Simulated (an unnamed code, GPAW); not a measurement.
**A 4-layer slab of V(100): converging a work function**

Wanted: a convergence study on the slab a 4-layer slab of V(100).

Calculated with GPAW 26.7.0 and the unnamed code; unnamed-code plane waves; slab in vacuum with a dipole correction, relaxation, in the first sound run; inputs show where later runs differ.

## 1. The structure

The cell holds 4 atoms: 4 V. Cell: a = 3.020 Å, b = 3.020 Å, c = 22.530 Å, α = 90.0°, β = 90.0°, γ = 90.0°. Vacuum lies along c.

## 2. Relaxation

Forces are removed first; all later runs use this geometry. The lowest 2 atoms are held at bulk positions and keep their forces.

Contents of input.yaml:

```yaml
crystal:
  lattice:
    - [3.02, 0.0, 0.0]
    - [0.0, 3.02, 0.0]
    - [0.0, 0.0, 22.53]
  atoms:
    - { symbol: V, position: [0.5, 0.5, 0.3994673768] }
    - { symbol: V, position: [0.0, 0.0, 0.4664891256] }
    - { symbol: V, position: [0.5, 0.5, 0.5335108744] }
    - { symbol: V, position: [0.0, 0.0, 0.6005326232] }
kpoints:
  mp_grid: { grid: [10, 10, 1] }
hamiltonian:
  xc: pbe
scf:
  occupations: { method: fermi_dirac, width: 0.1 }
efield:
  axis: 3
  dipole_correction: true
  ramp_width: 0.05
relax:
  f_tol: 0.02
  max_steps: 60
  constraints: [{ sites: [0, 1] }]
output:
  write_potential: true
  write_density: true
  volumetric_format: npy
```

Run with:

```sh
$ dft run input.yaml --threads 4 --pin off --max-ram 8192MiB --backend cpu --events-out ev --progress --plain --runs-dir out
```

Numbers of over 12 decimals in the logs are rounded to 6 here.

What it wrote:

```text
Engine: dft, aarch64-unknown-linux-gnu
Pseudopotentials: kind: paw
Pseudopotential: V, paw, valence charge 13, recommended cutoff 420 eV (normal), V.paw
Functional definition: PBE
  parameter kappa = 0.804
  parameter beta = 0.066725
  exchange = pbe_x(kappa = kappa, mu = beta*pi^2/3)
  correlation = pbe_c(beta = beta)
Crystal: 4 atoms, lattice volume = 205.483 Å³
Basis set: ecut = 420 eV, 3963 PW (Γ), exchange–correlation on 48×48×320 points (8 copies of the dense FFT grid, shifted against one another)
Bands: 32, of which v1, the nominal top of the filled ones, is band 26 counted from 1 (25 counted from 0)
Symmetry: 8 space group operations
k-points: 21 of 100
Non-local potential: V, projectors of the file, l = 0: 3, l = 1: 2, l = 2: 3, l = 3: 1
PAW form: soft (Blöchl's): semilocal exchange-correlation on the pseudo side does not see the compensation charge
PAW one-centre angular grid: V, 590 points (default); XC on 64 Gauss nodes
Initial density: superposition of atomic densities (neutral atoms: chi_scale 0, normalization atom), corrected by the library's trained network
Initial wavefunctions: pseudopotential atomic-orbital guess
Functional: x = pbe(κ = 0.804, μ = 0.219515), c = pbe(β = 0.066725)
SCF iter   1: F=—  HF=-11646.619954 eV  |F-HF|=—  |Δ(HF+E_count)|=         —  Δρ=7.07e-3  dr2=1.04e-1  ethr=1.77e-3  p=0.000 e·Å  D=1.58e-14 V/Å  ΔV_dip=-0.00 eV  dr2_dipole=3.64e-9  V_vac-E_F(+/−)=3.64/3.64 eV  ⟨swp⟩=7.6  Hψ=2796  notcnv=0
efield: sawtooth ramp at fractional position 0.9750 (placed from the atoms, in the widest stretch of the axis that holds none; the zero of the levels goes with the place), width 0.0500; the density the first Hamiltonian is built on has a dipole p = 0.000 e·Å; the dipole correction subtracts the counter field D = 1.58e-14 V/Å, which shifts the + side's vacuum level by -0.00 eV against the − side's; the planar-averaged density in the ramp window peaks in size at 2.4e-5 e/Å³
preconditioner: auto → LDOS  [metal: Δε(μ)=0.013 eV  Ē_g=2.429 eV  σ=0.100 eV  W_gap=0.03  n_scr=34 (ndim 8)  ℏωp=11.6 eV  f_vac=0.631  D(μ)=7.26/eV (n_scr^D=62)  β→1.0]
SCF iter   2: F=—  HF=-11646.613404 eV  |F-HF|=—  |Δ(HF+E_count)|=   6.55e-3  Δρ=4.41e-3  dr2=3.92e-2  ethr=2.01e-4  p=-0.000 e·Å  D=-1.50e-5 V/Å  ΔV_dip=0.00 eV  dr2_dipole=4.17e-7  V_vac-E_F(+/−)=3.75/3.75 eV  ⟨swp⟩=2.9  Hψ=1655  notcnv=0
SCF iter   3: F=—  HF=-11646.606068 eV  |F-HF|=—  |Δ(HF+E_count)|=   7.34e-3  Δρ=1.01e-3  dr2=4.11e-3  ethr=7.54e-5  p=-0.000 e·Å  D=-4.95e-6 V/Å  ΔV_dip=0.00 eV  dr2_dipole=2.90e-12  V_vac-E_F(+/−)=3.75/3.75 eV  ⟨swp⟩=2.2  Hψ=1010  notcnv=0
SCF iter   4: F=—  HF=-11646.605716 eV  |F-HF|=—  |Δ(HF+E_count)|=   3.52e-4  Δρ=3.01e-4  dr2=5.17e-4  ethr=7.91e-6  p=-0.000 e·Å  D=-2.92e-6 V/Å  ΔV_dip=0.00 eV  dr2_dipole=1.85e-8  V_vac-E_F(+/−)=3.80/3.80 eV  ⟨swp⟩=2.0  Hψ=909  notcnv=0
SCF iter   5: F=—  HF=-11646.605693 eV  |F-HF|=—  |Δ(HF+E_count)|=   2.29e-5  Δρ=1.24e-4  dr2=7.59e-5  ethr=9.95e-7  p=-0.000 e·Å  D=-1.50e-6 V/Å  ΔV_dip=0.00 eV  dr2_dipole=8.64e-10  V_vac-E_F(+/−)=3.83/3.83 eV  ⟨swp⟩=2.3  Hψ=1021  notcnv=0
SCF iter   6: F=—  HF=-11646.605695 eV  |F-HF|=—  |Δ(HF+E_count)|=   2.41e-6  Δρ=8.36e-5  dr2=2.42e-5  ethr=1.46e-7  p=-0.000 e·Å  D=-1.10e-6 V/Å  ΔV_dip=0.00 eV  dr2_dipole=9.38e-10  V_vac-E_F(+/−)=3.85/3.85 eV  ⟨swp⟩=2.5  Hψ=1180  notcnv=0
SCF iter   7: F=-11646.605693 eV  HF=-11646.605693 eV  |F-HF|=2.78e-7  |Δ(HF+E_count)|=   2.11e-6  Δρ=2.58e-5  dr2=1.89e-6  ethr=1.92e-8  p=-0.000 e·Å  D=-4.88e-7 V/Å  ΔV_dip=0.00 eV  dr2_dipole=5.58e-10  V_vac-E_F(+/−)=3.86/3.86 eV  ⟨swp⟩=12.9  Hψ=6382  notcnv=0
SCF 1 converged in 7 iterations: F = -11646.605693 eV  dr2 = 1.89e-6
  greatest PAW one-centre occupation: 1.000 electrons in one spin orbital (limit 2), on the V atom at site 2 (counted from 0), in its partial waves of l = 0
relax step   1: F+E_penalty+E_count = -11646.60569324 eV  Δ(F+E_penalty+E_count) = +0.000e0 eV  max|allowed force component| = 8.929e-1 eV/Å  Δτ_max = 0.0000 Å  (7 SCF iters, dr2 threshold 1.00e-5 eV, accepted)
Initial density: handed on by an earlier stage of this run
Initial wavefunctions: those handed on with the density
SCF iter   1: F=—  HF=-11646.890303 eV  |F-HF|=—  |Δ(HF+E_count)|=         —  Δρ=2.67e-2  dr2=4.59e0  ethr=3.10e-3  p=0.000 e·Å  D=1.32e-6 V/Å  ΔV_dip=-0.00 eV  dr2_dipole=2.33e-1  V_vac-E_F(+/−)=3.88/3.88 eV  ⟨swp⟩=4.3  Hψ=1884  notcnv=0
efield: sawtooth ramp at fractional position 0.9750 (handed on by an earlier solve), width 0.0500; the density the first Hamiltonian is built on has a dipole p = 0.000 e·Å; the dipole correction subtracts the counter field D = 1.32e-6 V/Å, which shifts the + side's vacuum level by -0.00 eV against the − side's; the planar-averaged density in the ramp window peaks in size at 2.8e-6 e/Å³
preconditioner: auto → LDOS  [metal: Δε(μ)=0.018 eV  Ē_g=2.614 eV  σ=0.100 eV  W_gap=0.05  n_scr=34 (ndim 8)  ℏωp=11.6 eV  f_vac=0.640  D(μ)=7.01/eV (n_scr^D=52)  β→1.0]
SCF iter   2: F=—  HF=-11646.805805 eV  |F-HF|=—  |Δ(HF+E_count)|=   8.45e-2  Δρ=2.22e-2  dr2=2.63e0  ethr=3.10e-3  p=0.022 e·Å  D=1.98e-2 V/Å  ΔV_dip=-0.45 eV  dr2_dipole=6.10e-2  V_vac-E_F(+/−)=3.41/3.86 eV  ⟨swp⟩=2.2  Hψ=1127  notcnv=0
SCF iter   3: F=—  HF=-11646.696040 eV  |F-HF|=—  |Δ(HF+E_count)|=   1.10e-1  Δρ=2.14e-3  dr2=2.27e-2  ethr=3.10e-3  p=0.010 e·Å  D=8.37e-3 V/Å  ΔV_dip=-0.19 eV  dr2_dipole=3.17e-3  V_vac-E_F(+/−)=3.68/3.87 eV  ⟨swp⟩=2.0  Hψ=936  notcnv=0
SCF iter   4: F=—  HF=-11646.695403 eV  |F-HF|=—  |Δ(HF+E_count)|=   6.37e-4  Δρ=8.66e-4  dr2=2.30e-3  ethr=4.36e-5  p=0.008 e·Å  D=7.01e-3 V/Å  ΔV_dip=-0.16 eV  dr2_dipole=5.01e-4  V_vac-E_F(+/−)=3.70/3.86 eV  ⟨swp⟩=2.9  Hψ=1152  notcnv=0
SCF iter   5: F=—  HF=-11646.695307 eV  |F-HF|=—  |Δ(HF+E_count)|=   9.54e-5  Δρ=2.99e-4  dr2=4.15e-4  ethr=4.43e-6  p=0.007 e·Å  D=6.09e-3 V/Å  ΔV_dip=-0.14 eV  dr2_dipole=7.30e-5  V_vac-E_F(+/−)=3.72/3.86 eV  ⟨swp⟩=2.6  Hψ=1185  notcnv=0
SCF iter   6: F=—  HF=-11646.695362 eV  |F-HF|=—  |Δ(HF+E_count)|=   5.48e-5  Δρ=1.20e-4  dr2=7.30e-5  ethr=7.97e-7  p=0.006 e·Å  D=5.08e-3 V/Å  ΔV_dip=-0.11 eV  dr2_dipole=1.86e-5  V_vac-E_F(+/−)=3.74/3.85 eV  ⟨swp⟩=2.0  Hψ=859  notcnv=0
SCF iter   7: F=-11646.695355 eV  HF=-11646.695363 eV  |F-HF|=8.65e-6  |Δ(HF+E_count)|=   1.43e-6  Δρ=6.59e-5  dr2=1.38e-5  ethr=9.58e-8  p=0.005 e·Å  D=4.24e-3 V/Å  ΔV_dip=-0.10 eV  dr2_dipole=3.97e-7  V_vac-E_F(+/−)=3.76/3.85 eV  ⟨swp⟩=13.5  Hψ=6862  notcnv=0
SCF 2 converged in 7 iterations: F = -11646.695355 eV  dr2 = 1.38e-5
[...]
preconditioner: auto → LDOS  [metal: Δε(μ)=0.052 eV  Ē_g=2.527 eV  σ=0.100 eV  W_gap=0.13  n_scr=34 (ndim 8)  ℏωp=11.6 eV  f_vac=0.637  D(μ)=7.41/eV (n_scr^D=62)  β→1.0]
SCF iter   2: F=—  HF=-11646.700988 eV  |F-HF|=—  |Δ(HF+E_count)|=   2.67e-3  Δρ=3.25e-3  dr2=3.26e-2  ethr=3.56e-4  p=0.006 e·Å  D=5.10e-3 V/Å  ΔV_dip=-0.11 eV  dr2_dipole=6.20e-4  V_vac-E_F(+/−)=3.74/3.86 eV  ⟨swp⟩=1.0  Hψ=841  notcnv=0
SCF iter   3: F=—  HF=-11646.699592 eV  |F-HF|=—  |Δ(HF+E_count)|=   1.40e-3  Δρ=1.43e-3  dr2=7.77e-3  ethr=6.27e-5  p=0.005 e·Å  D=4.26e-3 V/Å  ΔV_dip=-0.10 eV  dr2_dipole=3.80e-4  V_vac-E_F(+/−)=3.76/3.86 eV  ⟨swp⟩=2.0  Hψ=856  notcnv=0
SCF iter   4: F=—  HF=-11646.699290 eV  |F-HF|=—  |Δ(HF+E_count)|=   3.03e-4  Δρ=2.37e-4  dr2=1.86e-4  ethr=1.49e-5  p=0.005 e·Å  D=4.33e-3 V/Å  ΔV_dip=-0.10 eV  dr2_dipole=9.01e-6  V_vac-E_F(+/−)=3.76/3.86 eV  ⟨swp⟩=2.0  Hψ=808  notcnv=0
SCF iter   5: F=—  HF=-11646.699314 eV  |F-HF|=—  |Δ(HF+E_count)|=   2.47e-5  Δρ=5.64e-5  dr2=2.54e-5  ethr=3.58e-7  p=0.005 e·Å  D=4.44e-3 V/Å  ΔV_dip=-0.10 eV  dr2_dipole=3.07e-6  V_vac-E_F(+/−)=3.76/3.86 eV  ⟨swp⟩=2.5  Hψ=977  notcnv=0
SCF iter   6: F=-11646.699320 eV  HF=-11646.699321 eV  |F-HF|=1.04e-6  |Δ(HF+E_count)|=   6.48e-6  Δρ=3.38e-5  dr2=3.33e-6  ethr=7.23e-9  p=0.005 e·Å  D=4.51e-3 V/Å  ΔV_dip=-0.10 eV  dr2_dipole=5.71e-9  V_vac-E_F(+/−)=3.75/3.86 eV  ⟨swp⟩=12.2  Hψ=6168  notcnv=0
SCF 3 converged in 6 iterations: F = -11646.699320 eV  dr2 = 3.33e-6
  Residual-converged pass: ⟨swp⟩=1.0  Hψ=756  notcnv=0  max |occ|·‖R‖ = 7.0e-9 eV (tolerance 1.0e-8 eV)  dr2=3.33e-6  dr2_onsite=3.42e-7  max |Δocc| = 1.2e-10
relax step   3: F+E_penalty+E_count = -11646.69931981 eV  Δ(F+E_penalty+E_count) = -3.965e-3 eV  max|allowed force component| = 3.732e-2 eV/Å  Δτ_max = 0.0190 Å  (6 SCF iters, dr2 threshold 3.76e-6 eV, accepted)
SCF iter   1: F=—  HF=-11646.699612 eV  |F-HF|=—  |Δ(HF+E_count)|=         —  Δρ=1.07e-3  dr2=1.37e-2  ethr=1.44e-4  p=0.005 e·Å  D=4.51e-3 V/Å  ΔV_dip=-0.10 eV  dr2_dipole=2.52e-3  V_vac-E_F(+/−)=3.76/3.86 eV  ⟨swp⟩=1.4  Hψ=1025  notcnv=0
efield: sawtooth ramp at fractional position 0.9750 (handed on by an earlier solve), width 0.0500; the density the first Hamiltonian is built on has a dipole p = 0.005 e·Å; the dipole correction subtracts the counter field D = 4.51e-3 V/Å, which shifts the + side's vacuum level by -0.10 eV against the − side's; the planar-averaged density in the ramp window peaks in size at 3.2e-6 e/Å³
preconditioner: auto → LDOS  [metal: Δε(μ)=0.053 eV  Ē_g=2.522 eV  σ=0.100 eV  W_gap=0.13  n_scr=34 (ndim 8)  ℏωp=11.6 eV  f_vac=0.637  D(μ)=7.40/eV (n_scr^D=62)  β→1.0]
SCF iter   2: F=—  HF=-11646.699352 eV  |F-HF|=—  |Δ(HF+E_count)|=   2.61e-4  Δρ=5.72e-4  dr2=1.86e-3  ethr=2.63e-5  p=0.005 e·Å  D=4.46e-3 V/Å  ΔV_dip=-0.10 eV  dr2_dipole=5.97e-6  V_vac-E_F(+/−)=3.76/3.86 eV  ⟨swp⟩=1.0  Hψ=840  notcnv=0
SCF iter   3: F=—  HF=-11646.699354 eV  |F-HF|=—  |Δ(HF+E_count)|=   2.83e-6  Δρ=2.01e-4  dr2=2.43e-4  ethr=3.58e-6  p=0.005 e·Å  D=4.53e-3 V/Å  ΔV_dip=-0.10 eV  dr2_dipole=2.11e-5  V_vac-E_F(+/−)=3.76/3.86 eV  ⟨swp⟩=2.0  Hψ=793  notcnv=0
SCF iter   4: F=—  HF=-11646.699345 eV  |F-HF|=—  |Δ(HF+E_count)|=   9.40e-6  Δρ=6.48e-5  dr2=1.24e-5  ethr=4.67e-7  p=0.005 e·Å  D=4.60e-3 V/Å  ΔV_dip=-0.10 eV  dr2_dipole=1.42e-7  V_vac-E_F(+/−)=3.75/3.86 eV  ⟨swp⟩=2.0  Hψ=837  notcnv=0
SCF iter   5: F=—  HF=-11646.699398 eV  |F-HF|=—  |Δ(HF+E_count)|=   5.28e-5  Δρ=1.36e-5  dr2=1.24e-6  ethr=2.39e-8  p=0.005 e·Å  D=4.64e-3 V/Å  ΔV_dip=-0.10 eV  dr2_dipole=4.24e-8  V_vac-E_F(+/−)=3.75/3.86 eV  ⟨swp⟩=2.6  Hψ=947  notcnv=0
SCF iter   6: F=—  HF=-11646.699398 eV  |F-HF|=—  |Δ(HF+E_count)|=   5.84e-7  Δρ=7.26e-6  dr2=2.14e-7  ethr=2.38e-9  p=0.005 e·Å  D=4.68e-3 V/Å  ΔV_dip=-0.11 eV  dr2_dipole=3.24e-9  V_vac-E_F(+/−)=3.75/3.86 eV  ⟨swp⟩=2.0  Hψ=865  notcnv=0
SCF iter   7: F=-11646.699399 eV  HF=-11646.699399 eV  |F-HF|=4.68e-9  |Δ(HF+E_count)|=   1.49e-7  Δρ=2.34e-6  dr2=3.01e-8  ethr=1.92e-10  p=0.005 e·Å  D=4.74e-3 V/Å  ΔV_dip=-0.11 eV  dr2_dipole=1.04e-8  V_vac-E_F(+/−)=3.75/3.86 eV  ⟨swp⟩=10.6  Hψ=4819  notcnv=0
SCF 4 converged in 7 iterations: F = -11646.699399 eV  dr2 = 3.01e-8
relax step   4: F+E_penalty+E_count = -11646.69939851 eV  Δ(F+E_penalty+E_count) = -7.870e-5 eV  max|allowed force component| = 1.569e-3 eV/Å  Δτ_max = 0.0047 Å  (7 SCF iters, accepted)
NSCF: frozen V_eff on 21 k-points
the band table was solved once a step of the walk had ended and its energy, with any forces and stress, was formed, with the checks that follow a solve (3547 applications of the Hamiltonian). They found nothing against the state; the energy, forces and stress were not computed again (output.eigenvalues in the input reference)
WARN: The output density's exchange-correlation potential varies sharply where the density is thin. Do not read a vacuum level from v_tot or v_xc, or from such a field of the output density. On a cell that repeats whose density bears no net charge and no dipole along the vacuum's axis use v_es (v_loc + v_h of the components); under efield.dipole_correction with no amplitude use v_es + v_field, which holds any externa [...]
SCF converged after 7 iterations
Free energy (F): -11646.699399 eV
Harris-Foulkes:  -11646.699399 eV  (|F-HF|=4.68e-9)
Internal energy: -11646.452790 eV  (E = F + TS)
E sigma→0 (E₀):  -11646.576094 eV
Entropy (-TS):   -0.246608 eV (-61.652 meV/atom)
Fermi energy:    1.764990 eV
Dipole field:    D = 0.004872 V/Å  (p = 0.005533 e·Å, saw-weighted, corrected)
Work function:   Φ+ = 3.7506 eV   Φ− = 3.8603 eV
Levels:          The Fermi level and band energies are counted from a zero that moves with the ramp; work functions are not
--- Per-component energies (eV) ---
  E_band       = -1361.840317
  E_kinetic    = 1336.554462
  E_local      = -59836.063454  (includes V_loc(G=0)·N_el)
  E_nonlocal   = -178.399353
  E_hartree    = 29381.443048
  E_xc         = -516.671976
  E_vxc        = -654.505586  (∫ρ·V_xc dr)
  E_paw        = -4451.798301  (= ΣΔE_a)
  E_vpaw       = -792.310645  (= ΣTr[D̂ρ^β])
  E_aug_tail   = 0.001070  (compensation charges beyond the density's cutoff)
  E_efield     = 0.000013  (sawtooth field / dipole correction)
  E_vefield    = 0.015938  (∫n·V_field dr)
  E_ewald      = 22618.481700
  E_smearing   = -0.246608  (= −TS)
  E_closure    = 0.000000  (closes the sum)
  Σ components = -11646.699399   (vs F -11646.699399, Δ=0.00e0)
--- Forces (eV/Å), atoms counted from 1 ---
  atom   1  V      0.00000000    -0.00000000     0.75153198
  atom   2  V     -0.00000000    -0.00000000    -0.74876630
  atom   3  V     -0.00000000    -0.00000000    -0.00126465
  atom   4  V     -0.00000000    -0.00000000    -0.00156909
  max |Σ_I F_I| component: 6.81e-5 eV/Å
--- Band table (eV; the first three rows and the last of 21) ---
  k-point 0: bands = [... 22 lower, 1.6917, 1.8388, 1.8555, 1.9119, 1.9293, 1.9293, 2.0825, 2.0825, ... 2 higher]
  k-point 1: bands = [... 22 lower, 1.5359, 1.5841, 1.6327, 1.8481, 1.8531, 2.1393, 2.1871, 2.2782, ... 2 higher]
  k-point 2: bands = [... 22 lower, 1.2072, 1.2157, 1.4371, 1.5541, 1.8937, 2.1528, 2.2773, 2.4903, ... 2 higher]
  k-point 20: bands = [... 22 lower, 0.5375, 0.5375, 1.0876, 1.0876, 3.2175, 3.2175, 3.2407, 3.2471, ... 2 higher]
--- Relaxed structure (4 steps of the walk, 4 accepted, 0 SCFs on fresh bases) ---
  F+E_penalty+E_count = -11646.69939851 eV   max|allowed force component| = 1.569e-3 eV/Å
  atoms:
    - { symbol: V, position: [0.5, 0.5, 0.399467] }
    - { symbol: V, position: [0.0, 0.0, 0.466489] }
    - { symbol: V, position: [0.5, 0.5, 0.531695] }
    - { symbol: V, position: [-1.3528489384826474e-17, 0, 0.591199] }
```

The job ended after 12 s (4 threads of Arm Neoverse V1, shared host; peak memory 0.52 GiB).

This run has no spin polarisation, although V can carry a moment.

Relaxation path:

| step | energy less that of the first step (eV) | largest force component (eV/Å) |
| --- | --- | --- |
| 1 | 0.0000 | 0.8929 |
| 2 | -0.0897 | 0.2452 |
| 3 | -0.0936 | 0.0373 |
| 4 | -0.0937 | 0.0016 |

The run keeps the 8 symmetry operations that it works with, so distortions that break them were not tested.

The atoms that moved most (Å):

| atom | dx | dy | dz | length |
| --- | --- | --- | --- | --- |
| V4 | 0.000 | 0.000 | -0.210 | 0.210 |
| V3 | 0.000 | 0.000 | -0.041 | 0.041 |

Final coordinates:

```xyz
4
Lattice="3.0200 0.0000 0.0000 0.0000 3.0200 0.0000 0.0000 0.0000 22.5300" Properties=species:S:1:pos:R:3
V     1.5100    1.5100    9.0000
V     0.0000    0.0000   10.5100
V     1.5100    1.5100   11.9791
V     0.0000    0.0000   13.3197
```

This step gave:

| Item | Value |
| --- | --- |
| free energy | -11646.6994 eV |
| smearing term TS | 0.2466 eV |
| symmetry operations | 8 |
| upper work function | 3.751 eV |
| lower work function | 3.860 eV |
| dipole along the normal | 0.005533 e·Å |
| dipole field | 0.004872 V/Å |
| vacuum level above | 5.516 eV |
| vacuum level below | 5.625 eV |

Table of electrostatic potential energy of an electron (with the applied field's), less the Fermi level, planar mean by z:

| z (Å) | electrostatic potential energy of an electron (with the applied field's), less the Fermi level, planar mean (eV) |
| --- | --- |
| 0 | 3.81 |
| 1 | 3.86 |
| 2 | 3.86 |
| 3 | 3.86 |
| 4 | 3.86 |
| 5 | 3.85 |
| 6 | 3.80 |
| 7 | 3.38 |
| 8 | 0.114 |
| 9 | -8.72 |
| 10 | -7.41 |
| 11 | -7.98 |
| 12 | -8.82 |
| 13 | -9.29 |
| 14 | -3.85 |
| 15 | 2.89 |
| 16 | 3.65 |
| 17 | 3.74 |
| 18 | 3.75 |
| 19 | 3.75 |
| 20 | 3.75 |
| 21 | 3.75 |
| 22 | 3.76 |

The valence density, planar mean oscillates, so the rows of the table below give means over windows of 1.41 Å about each position, cut where the curve ends. Its maxima inside the range that stand out by 2 % of the span (Å: e/Å³): 9.0: 1.49, 10.6: 1.50, 12.0: 1.53, 13.4: 1.49. Its minima: 9.7: 0.431, 11.3: 0.453, 12.7: 0.582.

Table of valence density, planar mean by z; means over each step:

z (Å), valence density, planar mean (e/Å³) and a bar:
```
     3.52       0.00 
     4.93       0.00 
     6.34       0.00 
     7.75       0.10 ###
     9.16       0.94 ############################
    10.57       0.99 #############################
    11.98       1.02 ##############################
    13.39       0.94 ############################
    14.80       0.05 #
    16.21       0.00 
    17.62       0.00
```

The relaxation lowered the energy of the cell by 0.0937 eV.

[end of part 1 of 3]

[Logs are printed without paths, hosts, clocks, repeated set-up lines and the standing remarks that a program may print on its own settings, such as how far it seeks lower states.]

[Hosts, paths, dates, database ids (printed as entryN), source tags and the programs' standing remarks are cut or masked in the printed files.]
